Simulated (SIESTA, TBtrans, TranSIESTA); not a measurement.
# Green-function transport: Ta chain with one bond drawn out by 0.5 Å

Aim: the current through Ta chain with one bond drawn out by 0.5 Å as the bias grows, with the potential solved under bias. The current runs along the third cell vector; the first and last atoms are layers of the leads.

Calculated with SIESTA 5.4.2, TranSIESTA 5.4.2 and TBtrans 5.4.2; LDA, numerical atomic orbitals (DZP), PseudoDojo norm-conserving files converted to PSML; Green functions with half-infinite leads, in the first sound run; inputs show where later runs differ.

### Step 1. The starting structure

The cell holds 12 atoms: 12 Ta. Cell: a = 9.000 Å, b = 9.000 Å, c = 29.300 Å, α = 90.0°, β = 90.0°, γ = 90.0°. Regions: left electrode layer, 4 atoms (4 Ta); scattering region, 4 atoms (4 Ta); right electrode layer, 4 atoms (4 Ta). Vacuum lies along a and b. The structure's axis is c.

Coordinates:

```xyz
12
Lattice="9.0000 0.0000 0.0000 0.0000 9.0000 0.0000 0.0000 0.0000 29.3000" Properties=species:S:1:pos:R:3
Ta    4.5000    4.5000    1.2000
Ta    4.5000    4.5000    3.6000
Ta    4.5000    4.5000    6.0000
Ta    4.5000    4.5000    8.4000
Ta    4.5000    4.5000   10.8000
Ta    4.5000    4.5000   13.2000
Ta    4.5000    4.5000   16.1000
Ta    4.5000    4.5000   18.5000
Ta    4.5000    4.5000   20.9000
Ta    4.5000    4.5000   23.3000
Ta    4.5000    4.5000   25.7000
Ta    4.5000    4.5000   28.1000
```

### Step 2. One principal layer of the lead

The half-infinite leads enter through self-energies, which come from the Hamiltonian of one bulk principal layer. This run also gives the lead's Fermi level, to which the junction is matched.

ELEC.fdf

```
SystemLabel ELEC
NumberOfAtoms 4
NumberOfSpecies 1
%block ChemicalSpeciesLabel
  1 73 Ta
%endblock ChemicalSpeciesLabel
LatticeConstant 1.0 Ang
%block LatticeVectors
  9.000000 0.000000 0.000000
  0.000000 9.000000 0.000000
  0.000000 0.000000 9.600000
%endblock LatticeVectors
AtomicCoordinatesFormat Ang
%block AtomicCoordinatesAndAtomicSpecies
  4.500000 4.500000 1.200000 1
  4.500000 4.500000 3.600000 1
  4.500000 4.500000 6.000000 1
  4.500000 4.500000 8.400000 1
%endblock AtomicCoordinatesAndAtomicSpecies
XC.Functional LDA
XC.Authors PW92
PAO.BasisSize DZP
PAO.EnergyShift 0.01 Ry
PAO.SplitNorm 0.15
Mesh.Cutoff 300 Ry
ElectronicTemperature 300 K
Spin non-polarized
MaxSCFIterations 200
SCF.MustConverge true
SCF.DM.Tolerance 0.0001
SCF.H.Tolerance 0.001 eV
SCF.Mixer.Method Pulay
SCF.Mixer.Weight 0.1
SCF.Mixer.History 10
WriteMullikenPop 1
%block kgrid.MonkhorstPack
  1 0 0 0.0
  0 1 0 0.0
  0 0 32 0.0
%endblock kgrid.MonkhorstPack
Diag.ParallelOverK true
TS.HS.Save true
```

Command:

```sh
OMP_NUM_THREADS=1 mpirun -n 2 siesta ELEC.fdf > main.lead.out
```

Log:

```text
[set-up: chosen lines alone; mixer, timer, moment and ruler lines and repeats of a warning are left out throughout]
                           *  WELCOME TO SIESTA  *
reinit: Reading from file ELEC.fdf
reinit: System Label: ELEC
Semicore shell(s) with  8 electrons included in the valence for Ta
%block PAO.Basis                 # Define Basis set
# WARNING: This information might be incomplete!
Ta                    5                    # Species label, number of l-shells
 n=5   0   1                         # n, l, Nzeta
   2.856
   1.000
 n=6   0   2                         # n, l, Nzeta
   6.722      4.982
   1.000      1.000
 n=5   1   1                         # n, l, Nzeta
   3.407
   1.000
 n=6   1   1                         # n, l, Nzeta
   6.722
   1.000
 n=5   2   2                         # n, l, Nzeta
   6.033      4.214
   1.000      1.000
%endblock PAO.Basis
siesta: System type = chain
initatomlists: Number of atoms, orbitals, and projectors:      4    76   128
redata: Spin configuration                          = none
redata: Mesh Cutoff                                 =   300.0000 Ry
redata: Max. number of SCF Iter                     =      200
Total number of electrons:    52.000000
siesta: k-grid: Number of k-points = 17
Attempting to read DM from file... Failed...
InitMesh: MESH = 96 x 96 x 108 = 995328
InitMesh: Mesh cutoff (required, used) =   300.000   314.456 Ry
[...]
iscf     Eharris(eV)        E_KS(eV)     FreeEng(eV)     dDmax    Ef(eV) dHmax(eV)
   scf:    1    -7060.008543    -7062.209965    -7062.247089  0.770850 -1.862029  6.096916
   scf:    2    -7063.450584    -7062.844128    -7062.878543  0.081065 -2.116434  4.985162
   scf:    3    -7065.017459    -7064.162701    -7064.191560  0.299357 -3.209725  0.392690
   scf:    4    -7064.271481    -7064.227338    -7064.255017  0.036179 -3.304084  0.132840
   scf:    5    -7064.217291    -7064.222705    -7064.250526  0.011356 -3.346473  0.271530
   scf:    6    -7064.231751    -7064.228989    -7064.256638  0.028054 -3.243283  0.041986
   scf:    7    -7064.229312    -7064.229201    -7064.256834  0.002992 -3.246939  0.004458
   scf:    8    -7064.229041    -7064.229133    -7064.256795  0.002460 -3.257089  0.027324
   scf:    9    -7064.229243    -7064.229194    -7064.256837  0.001543 -3.251710  0.007679
   scf:   10    -7064.229213    -7064.229204    -7064.256840  0.000557 -3.249555  0.000488
mix: Pulay -- inversion failed, > SVD [rank/size] 5 / 9
   scf:   11    -7064.229205    -7064.229205    -7064.256840  0.000037 -3.249409  0.000028
SCF Convergence by DM+H criterion
max |DM_out - DM_in|         :     0.0000371043
max |H_out - H_in|      (eV) :     0.0000276739
SCF cycle converged after 11 iterations
[...]
siesta: E_KS(eV) =            -7064.2292
[...]
Max    0.000000    constrained
[...]
siesta: Final energy (eV):
siesta:  Band Struct. =   -1568.250649
siesta:       Kinetic =    1887.281813
siesta:       Hartree =    4685.761539
siesta:         Edftu =       0.000000
siesta:       Eso     =       0.000000
siesta:    Ext. field =       0.000000
siesta:         Exch. =   -1442.500800
siesta:         Corr. =    -144.458648
siesta:     Bulk bias =       0.000000
siesta:   Exch.-corr. =   -1586.959447
siesta:  Ion-electron =  -11731.092008
siesta:       Ion-ion =    -319.221102
siesta:       Ekinion =       0.000000
siesta: D3 dispersion =       0.000000
siesta:         Total =   -7064.229205
siesta:         Fermi =      -3.249409
[...]
WARNING: BASIS_ENTHALPY and BASIS_HARRIS_ENTHALPY files are deprecated. They will be removed in future releases.
[...]
Mulliken Atomic Populations:
Atom #   charge [q] valence [e]  Species
     1     0.000000   13.000000  Ta
     2     0.000000   13.000000  Ta
     3    -0.000000   13.000000  Ta
     4    -0.000000   13.000000  Ta
--------------------
 Total    -0.000000
[...]
Job completed
Job completed
```

Run time: 5.5 s. Hardware: 2 MPI ranks of Arm Neoverse V1, shared host; peak memory 0.44 GiB.

This step gave:

| Property | Result |
| --- | --- |
| free energy | -7064.2568 eV |
| Fermi energy | -3.249 eV |
| orbitals | 76 |
| largest coupling past the next principal layer | 0 eV |

SIESTA lists orbital radii in bohr. The longest on the lead's atoms, 6.72 bohr, is 3.56 Å, so two such orbitals overlap up to 7.11 Å; the nearest atoms of layers two apart are 12.00 Å apart. The projectors of the pseudopotentials let the Hamiltonian reach a little farther than the overlap.

A principal layer may touch only the next one. The stored Hamiltonian has no element past the next layer.

### Step 3. The junction at zero bias

This step: LDA, numerical atomic orbitals (DZP), PseudoDojo norm-conserving files converted to PSML; open system by non-equilibrium Green functions (TranSIESTA 5.4.2).

Now the junction itself. A periodic cycle gives a start, then the density is found from Green functions with open boundaries, summed on a complex contour that starts below the deepest valence shell.

DEV.fdf

```
SystemLabel DEV
NumberOfAtoms 12
NumberOfSpecies 1
%block ChemicalSpeciesLabel
  1 73 Ta
%endblock ChemicalSpeciesLabel
LatticeConstant 1.0 Ang
%block LatticeVectors
  9.000000 0.000000 0.000000
  0.000000 9.000000 0.000000
  0.000000 0.000000 29.300000
%endblock LatticeVectors
AtomicCoordinatesFormat Ang
%block AtomicCoordinatesAndAtomicSpecies
  4.500000 4.500000 1.200000 1
  4.500000 4.500000 3.600000 1
  4.500000 4.500000 6.000000 1
  4.500000 4.500000 8.400000 1
  4.500000 4.500000 10.800000 1
  4.500000 4.500000 13.200000 1
  4.500000 4.500000 16.100000 1
  4.500000 4.500000 18.500000 1
  4.500000 4.500000 20.900000 1
  4.500000 4.500000 23.300000 1
  4.500000 4.500000 25.700000 1
  4.500000 4.500000 28.100000 1
%endblock AtomicCoordinatesAndAtomicSpecies
XC.Functional LDA
XC.Authors PW92
PAO.BasisSize DZP
PAO.EnergyShift 0.01 Ry
PAO.SplitNorm 0.15
Mesh.Cutoff 300 Ry
ElectronicTemperature 300 K
Spin non-polarized
MaxSCFIterations 200
SCF.MustConverge true
SCF.DM.Tolerance 0.002
SCF.H.Tolerance 0.03 eV
TS.SCF.DM.Tolerance 0.0001
TS.SCF.H.Tolerance 2.205e-04 Ry
SCF.Mixer.Method Pulay
SCF.Mixer.Weight 0.1
SCF.Mixer.History 10
WriteMullikenPop 1
%block kgrid.MonkhorstPack
  1 0 0 0.0
  0 1 0 0.0
  0 0 6 0.0
%endblock kgrid.MonkhorstPack
%block TS.Elecs
  Left
  Right
%endblock TS.Elecs
%block TS.Elec.Left
  HS ELEC.TSHS
  chemical-potential Left
  semi-inf-direction -A3
  electrode-position 1
  bulk true
  Eta 0.0001 eV
  Out-of-core true
  tbt.Out-of-core false
%endblock TS.Elec.Left
%block TS.Elec.Right
  HS ELEC.TSHS
  chemical-potential Right
  semi-inf-direction +A3
  electrode-position end -1
  bulk true
  Eta 0.0001 eV
  Out-of-core true
  tbt.Out-of-core false
%endblock TS.Elec.Right
%block TS.ChemPots
  Left
  Right
%endblock TS.ChemPots
%block TS.ChemPot.Left
  mu V/2
  contour.eq
    begin
      C-Left
      T-Left
    end
%endblock TS.ChemPot.Left
%block TS.Contour.C-Left
  part circle
  from -90.0 eV + V/2 to -10 kT + V/2
  points 40
  method g-legendre
%endblock TS.Contour.C-Left
%block TS.Contour.T-Left
  part tail
  from prev to inf
  points 10
  method g-fermi
%endblock TS.Contour.T-Left
%block TS.ChemPot.Right
  mu -V/2
  contour.eq
    begin
      C-Right
      T-Right
    end
%endblock TS.ChemPot.Right
%block TS.Contour.C-Right
  part circle
  from -90.0 eV - V/2 to -10 kT - V/2
  points 40
  method g-legendre
%endblock TS.Contour.C-Right
%block TS.Contour.T-Right
  part tail
  from prev to inf
  points 10
  method g-fermi
%endblock TS.Contour.T-Right
TS.Elecs.Neglect.Principal true
TS.Contours.Eq.Pole 2.5 eV
%block TS.Contours.nEq
  neq
%endblock TS.Contours.nEq
%block TS.Contour.nEq.neq
  part line
  from -|V|/2 - 5 kT to |V|/2 + 5 kT
  delta 0.02 eV
  method mid-rule
%endblock TS.Contour.nEq.neq
SaveElectrostaticPotential true
DM.UseSaveDM true
SolutionMethod transiesta
TS.Voltage 0 eV
TS.SCF.dQ.Converge false
TS.Contours.nEq.Eta 0.005 eV
```

Command:

```sh
OMP_NUM_THREADS=1 mpirun -n 2 siesta DEV.fdf > main.scf0.out
```

Log:

```text
[set-up: chosen lines alone; mixer, timer, moment and ruler lines and repeats of a warning are left out throughout]
                           *  WELCOME TO SIESTA  *
reinit: Reading from file DEV.fdf
reinit: System Label: DEV
Semicore shell(s) with  8 electrons included in the valence for Ta
# WARNING: This information might be incomplete!
siesta: System type = chain
initatomlists: Number of atoms, orbitals, and projectors:     12   228   384
redata: Spin configuration                          = none
redata: Mesh Cutoff                                 =   300.0000 Ry
redata: Max. number of SCF Iter                     =      200
Total number of electrons:   156.000000
siesta: k-grid: Number of k-points = 4
ts: Voltage                                         =    0.0000 Volts
ts: Electronic temperature                          =  300.000000 K
ts: Solution method                                 =    BTD
ts:           >> Electrodes <<
ts: >> Left
ts:   Semi-infinite direction for electrode         = negative wrt. E3
ts:   Chemical shift                                =    0.000000 eV
ts:   Electronic temperature                        =  300.000000 K
ts:   Bulk H, S in electrode region                 =    T
ts: >> Right
ts:   Semi-infinite direction for electrode         = positive wrt. E3
ts:   Chemical shift                                =    0.000000 eV
ts:   Electronic temperature                        =  300.000000 K
ts:   Bulk H, S in electrode region                 =    T
ts:            >> Residual contour <<
ts:    Number of poles                              =   16
ts:          >> Equilibrium contour <<
 Left principal cell is perfect!
 Right principal cell is perfect!
Attempting to read DM, EDM from TSDE file... Failed...
Attempting to read DM from file... Failed...
transiesta: Initialization run using siesta
InitMesh: MESH = 96 x 96 x 320 = 2949120
InitMesh: Mesh cutoff (required, used) =   300.000   314.456 Ry
[...]
iscf     Eharris(eV)        E_KS(eV)     FreeEng(eV)     dDmax    Ef(eV) dHmax(eV)
   scf:    1   -21149.958702   -21174.625105   -21174.746562  0.914663 -1.831818 25.329147
   scf:    2   -20124.092217   -20868.442325   -20868.480226  1.505642 -2.782140 94.972267
   scf:    3   -20942.596525   -21161.320195   -21161.433265  1.512947 -2.053030 32.476058
   scf:    4   -21163.497148   -21162.454659   -21162.566585  0.031732 -2.077258 32.267741
   scf:    5   -21174.201702   -21186.765451   -21186.877654  0.419070 -2.808494  5.571897
   scf:    6   -21186.992527   -21188.405971   -21188.515729  0.186816 -3.305210  8.385235
   scf:    7   -21132.793620   -21176.219901   -21176.323112  0.314190 -3.366126 20.405311
   scf:    8   -21192.943218   -21191.451698   -21191.553715  0.203841 -3.385864  1.272620
   scf:    9   -21184.247595   -21188.902984   -21189.006853  0.103670 -3.409699  7.962237
   scf:   10   -21191.454632   -21191.496175   -21191.593414  0.126857 -3.424680  0.724307
   scf:   11   -21191.557633   -21191.547657   -21191.645124  0.018723 -3.417741  0.710219
   scf:   12   -21191.236078   -21191.469726   -21191.567599  0.021994 -3.428111  1.912197
   scf:   13   -21191.554615   -21191.521970   -21191.619723  0.006773 -3.426061  1.158966
   scf:   14   -21191.506196   -21191.571707   -21191.670808  0.034114 -3.410392  0.313632
   scf:   15   -21191.574316   -21191.573039   -21191.672131  0.000710 -3.410407  0.301214
   scf:   16   -21191.585612   -21191.582809   -21191.681589  0.008030 -3.408220  0.089016
   scf:   17   -21191.582981   -21191.583006   -21191.681886  0.001570 -3.406815  0.043411
   scf:   18   -21191.583046   -21191.583058   -21191.681930  0.000791 -3.407443  0.016363
SCF Convergence by DM+H criterion
max |DM_out - DM_in|         :     0.0007906472
max |H_out - H_in|      (eV) :     0.0163628263
SCF cycle converged after 18 iterations
[...]
*  WELCOME TO TRANSIESTA  *
[...]
transiesta: Charge distribution, target =    156.00000
Total charge                  [Q]  :    156.00000
Device                        [D]  :     50.59024
Left                          [E1] :    50.59836
Left                 / device [C1] :     1.40213
Right                         [E2] :    50.59840
Right                / device [C2] :     1.40213
Other                         [O]  :      1.40875
Excess charge                [dQ]  :  0.00000E+00
ts-q:         D        E1        C1        E2        C2         dQ
ts-q:    50.601    50.598     1.401    50.598     1.401  0.761E-02
[...]
iscf     Eharris(eV)        E_KS(eV)     FreeEng(eV)     dDmax    Ef(eV) dHmax(eV)
ts-scf:    1   -25922.977388   -25922.169001   -25922.169001  0.046243 -3.407443  0.620575
ts-q:    50.996    50.598     1.383    50.598     1.393  0.377E+00
ts-scf:    2   -25919.320217   -25921.206128   -25921.206128  0.097412 -3.407443  4.442967
ts-q:    50.613    50.598     1.378    50.598     1.383 -0.211E-01
ts-scf:    3   -25918.080675   -25919.848361   -25919.848361  0.059829 -3.407443  0.787556
ts-q:    50.659    50.598     1.393    50.598     1.386  0.433E-01
ts-scf:    4   -25921.877214   -25920.893408   -25920.893408  0.032444 -3.407443  0.776003
ts-q:    50.632    50.598     1.390    50.598     1.391  0.185E-01
ts-scf:    5   -25920.941759   -25920.928704   -25920.928704  0.014496 -3.407443  0.212883
ts-q:    50.621    50.598     1.391    50.598     1.391  0.782E-02
ts-scf:    6   -25920.890654   -25920.910665   -25920.910665  0.003483 -3.407443  0.136481
ts-q:    50.613    50.598     1.394    50.598     1.394  0.672E-02
ts-scf:    7   -25921.640578   -25921.275935   -25921.275935  0.005550 -3.407443  0.077804
ts-q:    50.612    50.598     1.394    50.598     1.395  0.618E-02
ts-scf:    8   -25921.328306   -25921.302193   -25921.302193  0.001116 -3.407443  0.049129
ts-q:    50.607    50.598     1.394    50.598     1.394  0.148E-02
ts-scf:    9   -25921.210617   -25921.256843   -25921.256843  0.000818 -3.407443  0.012725
ts-q:    50.606    50.598     1.394    50.598     1.395  0.798E-03
ts-scf:   10   -25921.257149   -25921.257061   -25921.257061  0.000273 -3.407443  0.001423
ts-q:    50.606    50.598     1.394    50.598     1.395  0.534E-03
ts-scf:   11   -25921.264911   -25921.261010   -25921.261010  0.000206 -3.407443  0.001552
ts-q:    50.606    50.598     1.394    50.598     1.395  0.828E-03
ts-scf:   12   -25921.256051   -25921.258504   -25921.258504  0.000071 -3.407443  0.001701
SCF Convergence by DM+H criterion
max |DM_out - DM_in|         :     0.0000710868
max |H_out - H_in|      (eV) :     0.0017008590
     Q(TS) - Q(dev)          :     0.0008279883
SCF cycle converged after 12 iterations
[...]
siesta: E_KS(eV) =           -21191.5116
[...]
Max    1.721404    constrained
[...]
Max    1.721404    constrained
[...]
transiesta: Charge distribution, target =    156.00000
Total charge                  [Q]  :    156.00083
Device                        [D]  :     50.60624
Left                          [E1] :    50.59836
Left                 / device [C1] :     1.39447
Right                         [E2] :    50.59840
Right                / device [C2] :     1.39461
Other                         [O]  :      1.40875
Excess charge                [dQ]  :  8.27988E-04
[...]
siesta: Final energy (eV):
siesta:  Band Struct. =   -4732.984141
siesta:       Kinetic =    5652.482286
siesta:       Hartree =   13892.793705
siesta:         Edftu =       0.000000
siesta:       Eso     =       0.000000
siesta:    Ext. field =       0.000000
siesta:         Exch. =   -4323.955650
siesta:         Corr. =    -433.131363
siesta:     Bulk bias =       0.000000
siesta:   Exch.-corr. =   -4757.087013
siesta:  Ion-electron =  -34887.897086
siesta:       Ion-ion =   -1091.803464
siesta:       Ekinion =       0.000000
siesta: D3 dispersion =       0.000000
siesta:         Total =  -21191.511572
ts:         E-dN  =       0.000000
ts:     Band Stru =   -1598.100599
ts:       Kinetic =    1890.464564
ts:      Ion-elec =  -35855.626295
ts:         Total =  -25921.258504
siesta:         Fermi =      -3.407443
siesta: Atomic forces (eV/Ang):
siesta:      1    0.000000   -0.000000    0.789208
siesta:      2   -0.000000   -0.000000   -0.783328
siesta:      3    0.000000    0.000000    0.857543
siesta:      4   -0.000000    0.000000   -0.686680
siesta:      5    0.000000    0.000000    1.721404
siesta:      6    0.000000    0.000000   -0.932361
siesta:      7   -0.000000    0.000000    0.931902
siesta:      8   -0.000000    0.000000   -1.721250
siesta:      9    0.000000   -0.000000    0.686810
siesta:     10   -0.000000   -0.000000   -0.858097
siesta:     11   -0.000000   -0.000000    0.782732
siesta:     12   -0.000000   -0.000000   -0.787883
siesta: ----------------------------------------
siesta:    Tot    0.000000    0.000000    0.000000
[...]
WARNING: BASIS_ENTHALPY and BASIS_HARRIS_ENTHALPY files are deprecated. They will be removed in future releases.
[...]
Mulliken Atomic Populations:
Atom #   charge [q] valence [e]  Species
     1    -0.001328   13.001328  Ta
     2     0.002144   12.997856  Ta
     3     0.002389   12.997611  Ta
     4    -0.003172   13.003172  Ta
     5    -0.085417   13.085417  Ta
     6     0.085115   12.914885  Ta
     7     0.085147   12.914853  Ta
     8    -0.085626   13.085626  Ta
     9    -0.003057   13.003057  Ta
    10     0.002547   12.997453  Ta
    11     0.001934   12.998066  Ta
    12    -0.001504   13.001504  Ta
--------------------
 Total    -0.000828
[...]
dhscf: Vacuum level (max, mean) =   -0.028053   -0.061875 eV
[...]
Job completed
Job completed
```

Run time: 31 s. Hardware: 2 MPI ranks; peak memory 0.79 GiB.

This step gave:

```
orbitals                         : 228
excess charge of the open region : 8.28e-4 e
```

The open region is not held to a fixed charge; it ends 8.3e-4 electron over neutrality, which is small.

[end of part 1 of 4]

[Logs are printed without paths, hosts, clocks, repeated set-up lines and the standing remarks that a program may print on its own settings, such as how far it seeks lower states.]

[Hosts, paths, dates, database ids (printed as entryN), source tags and the programs' standing remarks are cut or masked in the printed files.]

[The hand estimate by Mott's formula is printed only where it lies within 25 % of the full integral.]
